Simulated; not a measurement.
# Au/LiH/Au: the effect of an inserted layer, part 4 of 6

What does a monolayer at the interface do to tunnelling in Au/LiH/Au? Both electrodes are Au fcc(111); the barrier is LiH rock salt(111) (Li and Li faces). In the first transport cell, after relaxation, the nearest pair of electrode and barrier is Au–Li at 2.46 Å, along the normal, at the lower face and Au–Li at 2.46 Å, along the normal, at the upper one. Added layers are forced onto the same net, whatever their own spacing. All share a net of side 2.942 Å, which strains the lower electrode by +0.0 % and the barrier by +3.8 %, against typed lattice constants near PBE's. The first steps treat the bulk electrodes alone.

PBE DFT, plane waves, PAW files (the session's first sound run).

So far, transmission at the Fermi level (a spin, zone mean): step 4 (the open system: T(E), inserted clean, atomic planes in the barrier 9) 0.0246; step 5 (conductance, inserted clean, atomic planes in the barrier 9) 0.0262.

### 6. Relaxation, 18 atoms, spin none, inserted 1 monolayer of Al at the left face

This step: PBE DFT, plane waves, PAW files.

System of this step: Au/1 monolayer of Al/LiH/Au. The cell holds 18 atoms: 8 Au, 1 Al, 5 Li and 4 H. Its edges and angles: a = 2.942 Å, b = 2.942 Å, c = 46.651 Å, α = 90.0°, β = 90.0°, γ = 120.0°. Vacuum lies along c.

The new interface needs a relaxation of its own, since bond lengths at the faces set the dipole and the overlap. A short slab in vacuum serves: only the barrier and the layers next to it are taken over, and later cells can add or drop layers in the barrier's middle. The dipole correction removes the field that unlike faces would set up across the vacuum.

Contents of input.yaml:

```yaml
crystal:
  lattice:
    - [2.942, 0.0, 0.0]
    - [-1.471, 2.5478467379, 0.0]
    - [0.0, 0.0, 46.6511961152]
  atoms:
    - { symbol: Au, position: [0.0, 0.0, 0.1714854209] }
    - { symbol: Au, position: [0.33333333, 0.66666667, 0.2229638018] }
    - { symbol: Au, position: [0.66666667, 0.33333333, 0.2744421828] }
    - { symbol: Au, position: [0.0, 0.0, 0.3259205637] }
    - { symbol: Al, position: [0.33333333, 0.66666667, 0.3686807308] }
    - { symbol: Li, position: [0.33333333, 0.66666667, 0.4231273519] }
    - { symbol: H, position: [0.66666667, 0.33333333, 0.4472886159] }
    - { symbol: Li, position: [0.0, 0.0, 0.4714498798] }
    - { symbol: H, position: [0.33333333, 0.66666667, 0.4956111438] }
    - { symbol: Li, position: [0.66666667, 0.33333333, 0.5197724077] }
    - { symbol: H, position: [0.0, 0.0, 0.5439336717] }
    - { symbol: Li, position: [0.33333333, 0.66666667, 0.5680949356] }
    - { symbol: H, position: [0.66666667, 0.33333333, 0.5922561996] }
    - { symbol: Li, position: [0.0, 0.0, 0.6164174635] }
    - { symbol: Au, position: [0.0, 0.0, 0.6740794363] }
    - { symbol: Au, position: [0.33333333, 0.66666667, 0.7255578172] }
    - { symbol: Au, position: [0.66666667, 0.33333333, 0.7770361982] }
    - { symbol: Au, position: [0.0, 0.0, 0.8285145791] }
kpoints:
  mp_grid: { grid: [12, 12, 1] }
scf:
  occupations: { method: fermi_dirac, width: 0.1 }
  max_iter: 150
hamiltonian:
  xc: pbe
efield:
  axis: 3
  dipole_correction: true
relax:
  f_tol: 0.04
  max_steps: 60
output:
  forces: true
```

The run is started by

```
$ dft run input.yaml --threads 4 --pin off --max-ram 10240MiB --backend cpu --events-out ev --progress --plain --runs-dir out
```

Numbers of over 12 decimals in the logs are rounded to 6 here.

Log:

```text
[...]
Crystal: 18 atoms, lattice volume = 349.686 Å³
Basis set: ecut = 420 eV, 6743 PW (Γ), exchange–correlation on 40×40×640 points (8 copies of the dense FFT grid, shifted against one another)
Bands: 105, of which v1, the nominal top of the filled ones, is band 87 counted from 1 (86 counted from 0)
Symmetry: 6 space group operations
[...]
k-points: 19 of 144 (time reversal used)
[...]
SCF iter   1: F=—  HF=-106821.848869 eV  |F-HF|=—  |Δ(HF+E_count)|=         —  Δρ=3.36e-3  dr2=2.82e0  ethr=1.77e-3  p=-0.004 e·Å  D=-1.95e-3 V/Å  ΔV_dip=0.09 eV  dr2_dipole=1.81e0  V_vac-E_F(+/−)=4.76/4.67 eV  ⟨swp⟩=7.6  Hψ=8276  notcnv=0  defer=75
[...]
SCF iter   6: F=-106821.781558 eV  HF=-106821.781575 eV  |F-HF|=1.77e-5  |Δ(HF+E_count)|=   1.86e-7  Δρ=3.10e-5  dr2=1.93e-5  ethr=2.30e-8  p=-0.002 e·Å  D=-8.87e-4 V/Å  ΔV_dip=0.04 eV  dr2_dipole=1.15e-6  V_vac-E_F(+/−)=5.16/5.12 eV  ⟨swp⟩=3.5  Hψ=7744  notcnv=0
SCF 1 converged in 6 iterations: F = -106821.781558 eV  dr2 = 1.93e-5
[...]
relax step   1: F+E_penalty+E_count = -106821.78155756 eV  Δ(F+E_penalty+E_count) = +0.000e0 eV  max|allowed force component| = 5.998e-1 eV/Å  Δτ_max = 0.0000 Å  (6 SCF iters, dr2 threshold 4.00e-5 eV, accepted)
[...]
SCF iter   6: F=-106821.818795 eV  HF=-106821.818798 eV  |F-HF|=3.92e-6  |Δ(HF+E_count)|=   1.19e-6  Δρ=2.26e-5  dr2=5.52e-6  ethr=1.29e-8  p=-0.003 e·Å  D=-1.78e-3 V/Å  ΔV_dip=0.08 eV  dr2_dipole=3.03e-7  V_vac-E_F(+/−)=5.22/5.14 eV  ⟨swp⟩=4.6  Hψ=6439  notcnv=0
SCF 2 converged in 6 iterations: F = -106821.818795 eV  dr2 = 5.52e-6
[...]
relax step   2: F+E_penalty+E_count = -106821.81879451 eV  Δ(F+E_penalty+E_count) = -3.724e-2 eV  max|allowed force component| = 7.102e-1 eV/Å  Δτ_max = 0.1909 Å  (6 SCF iters, dr2 threshold 2.25e-5 eV, accepted)
[...]
SCF iter   6: F=-106821.885450 eV  HF=-106821.885455 eV  |F-HF|=4.52e-6  |Δ(HF+E_count)|=   3.70e-6  Δρ=1.98e-5  dr2=5.73e-6  ethr=1.81e-8  p=-0.002 e·Å  D=-1.25e-3 V/Å  ΔV_dip=0.06 eV  dr2_dipole=1.39e-7  V_vac-E_F(+/−)=5.20/5.14 eV  ⟨swp⟩=5.0  Hψ=6873  notcnv=0
SCF 3 converged in 6 iterations: F = -106821.885450 eV  dr2 = 5.73e-6
relax step   3: F+E_penalty+E_count = -106821.88545001 eV  Δ(F+E_penalty+E_count) = -6.666e-2 eV  max|allowed force component| = 9.923e-2 eV/Å  Δτ_max = 0.1073 Å  (6 SCF iters, dr2 threshold 3.15e-5 eV, accepted)
SCF iter   1: F=—  HF=-106821.894529 eV  |F-HF|=—  |Δ(HF+E_count)|=         —  Δρ=2.16e-3  dr2=3.13e-2  ethr=1.29e-4  p=-0.002 e·Å  D=-1.25e-3 V/Å  ΔV_dip=0.06 eV  dr2_dipole=1.05e-2  V_vac-E_F(+/−)=5.20/5.14 eV  ⟨swp⟩=4.3  Hψ=4295  notcnv=0  defer=84
[...]
SCF iter   8: F=-106821.889698 eV  HF=-106821.889698 eV  |F-HF|=8.57e-9  |Δ(HF+E_count)|=   2.54e-8  Δρ=8.16e-7  dr2=7.14e-9  ethr=5.75e-11  p=-0.002 e·Å  D=-1.02e-3 V/Å  ΔV_dip=0.05 eV  dr2_dipole=4.55e-9  V_vac-E_F(+/−)=5.19/5.15 eV  ⟨swp⟩=4.5  Hψ=6393  notcnv=0
SCF 4 converged in 8 iterations: F = -106821.889698 eV  dr2 = 7.14e-9
relax step   4: F+E_penalty+E_count = -106821.88969760 eV  Δ(F+E_penalty+E_count) = -4.248e-3 eV  max|allowed force component| = 3.655e-2 eV/Å  Δτ_max = 0.0460 Å  (8 SCF iters, accepted)
SCF converged after 8 iterations
Free energy (F): -106821.889698 eV
[...]
Internal energy: -106821.752164 eV  (E = F + TS)
E sigma→0 (E₀):  -106821.820931 eV
Entropy (-TS):   -0.137533 eV (-7.641 meV/atom)
Fermi energy:    7.524582 eV
Dipole field:    D = -0.001086 V/Å  (p = -0.002098 e·Å, saw-weighted, corrected)
Work function:   Φ+ = 5.1961 eV   Φ− = 5.1454 eV
[...]
--- Forces (eV/Å), atoms counted from 1 ---
  atom   1  Au     0.00000000     0.00000000     0.00321022
  atom   2  Au     0.00000000    -0.00000000    -0.00441629
  atom   3  Au    -0.00000000    -0.00000000     0.00423656
  atom   4  Au     0.00000000     0.00000000     0.01209841
  atom   5  Al    -0.00000000     0.00000000    -0.03655465
  atom   6  Li     0.00000000     0.00000000     0.01041077
  atom   7  H      0.00000000    -0.00000000     0.00083702
  atom   8  Li     0.00000000     0.00000000    -0.00732587
  atom   9  H      0.00000000    -0.00000000     0.00360562
  atom  10  Li     0.00000000     0.00000000    -0.00734225
  atom  11  H      0.00000000     0.00000000     0.00808471
  atom  12  Li    -0.00000000    -0.00000000    -0.00953841
  atom  13  H     -0.00000000     0.00000000    -0.02166053
  atom  14  Li    -0.00000000    -0.00000000     0.01288293
  atom  15  Au     0.00000000     0.00000000     0.02396409
  atom  16  Au     0.00000000     0.00000000    -0.00944511
  atom  17  Au    -0.00000000     0.00000000     0.00907708
  atom  18  Au     0.00000000    -0.00000000     0.00788060
  max |Σ_I F_I| component: 4.92e-6 eV/Å
--- Relaxed structure (4 steps of the walk, 4 accepted, 0 SCFs on fresh bases) ---
  F+E_penalty+E_count = -106821.88969760 eV   max|allowed force component| = 3.655e-2 eV/Å
  atoms:
[...]
- { symbol: Au, position: [0.333333, 0.666667, 0.218968] }
    - { symbol: Au, position: [0.666667, 0.333333, 0.270293] }
[...]
- { symbol: Al, position: [0.333333, 0.666667, 0.367526] }
    - { symbol: Li, position: [0.333333, 0.666667, 0.423639] }
    - { symbol: H, position: [0.666667, 0.333333, 0.447326] }
[...]
- { symbol: H, position: [0.333333, 0.666667, 0.497005] }
    - { symbol: Li, position: [0.666667, 0.333333, 0.521928] }
    - { symbol: H, position: [-3.206630483825414e-17, -1.4391779952674165e-17, 0.546392] }
    - { symbol: Li, position: [0.333333, 0.666667, 0.570949] }
    - { symbol: H, position: [0.666667, 0.333333, 0.596137] }
[...]
- { symbol: Au, position: [0.333333, 0.666667, 0.725691] }
    - { symbol: Au, position: [0.666667, 0.333333, 0.776680] }
[...]
```

Run time: 47 s. Hardware: 4 threads of Arm Neoverse V2, shared host; peak memory 1.3 GiB.

Relaxation path:

```tsv
step	energy less that of the first step (eV)	largest force component (eV/Å)
1	0.0000	0.5998
2	-0.0372	0.7102
3	-0.1039	0.0992
4	-0.1081	0.0366
```

The run keeps the 6 symmetry operations that it works with, so distortions that break them were not tested.

The atoms that moved most (Å):

```tsv
atom	dx	dy	dz	length
Au1	0.000	0.000	-0.208	0.208
Au3	0.000	0.000	-0.194	0.194
Au2	0.000	0.000	-0.186	0.186
H13	0.000	0.000	0.181	0.181
Li14	0.000	0.000	0.166	0.166
Au4	0.000	0.000	-0.148	0.148
Li12	0.000	0.000	0.133	0.133
H11	0.000	0.000	0.115	0.115
```

Final coordinates:

```cif
data_structure
_symmetry_space_group_name_H-M 'P 1'
_symmetry_Int_Tables_number 1
_cell_length_a 2.9420
_cell_length_b 2.9420
_cell_length_c 46.6512
_cell_angle_alpha 90.000
_cell_angle_beta 90.000
_cell_angle_gamma 120.000
_cell_volume 349.69
loop_
_atom_site_label
_atom_site_type_symbol
_atom_site_fract_x
_atom_site_fract_y
_atom_site_fract_z
_atom_site_occupancy
Au1 Au 0.00000 0.00000 0.16702 1
Au2 Au 0.33333 0.66667 0.21897 1
Au3 Au 0.66667 0.33333 0.27029 1
Au4 Au 0.00000 0.00000 0.32275 1
Al5 Al 0.33333 0.66667 0.36753 1
Li6 Li 0.33333 0.66667 0.42364 1
H7 H 0.66667 0.33333 0.44733 1
Li8 Li 0.00000 0.00000 0.47292 1
H9 H 0.33333 0.66667 0.49700 1
Li10 Li 0.66667 0.33333 0.52193 1
H11 H 0.00000 0.00000 0.54639 1
Li12 Li 0.33333 0.66667 0.57095 1
H13 H 0.66667 0.33333 0.59614 1
Li14 Li 0.00000 0.00000 0.61997 1
Au15 Au 0.00000 0.00000 0.67267 1
Au16 Au 0.33333 0.66667 0.72569 1
Au17 Au 0.66667 0.33333 0.77668 1
Au18 Au 0.00000 0.00000 0.82877 1
```

Numbers from this step:

```yaml
free_energy: -106821.8897 eV
fermi_energy: 7.525 eV
work_function_upper_face: 5.196 eV
work_function_lower_face: 5.145 eV
dipole_moment: -0.002098 e·Å
dipole_field: -0.001086 V/Å
```

The largest force component on a free atom ends at 0.037 eV/Å. The work functions of the outer faces are 5.15 and 5.20 eV.

[end of part 4 of 6]

[Logs are printed without paths, hosts, clocks, repeated set-up lines and the standing remarks that a program may print on its own settings, such as how far it seeks lower states.]

[Hosts, paths, dates, database ids (printed as entryN), source tags and the programs' standing remarks are cut or masked in the printed files.]
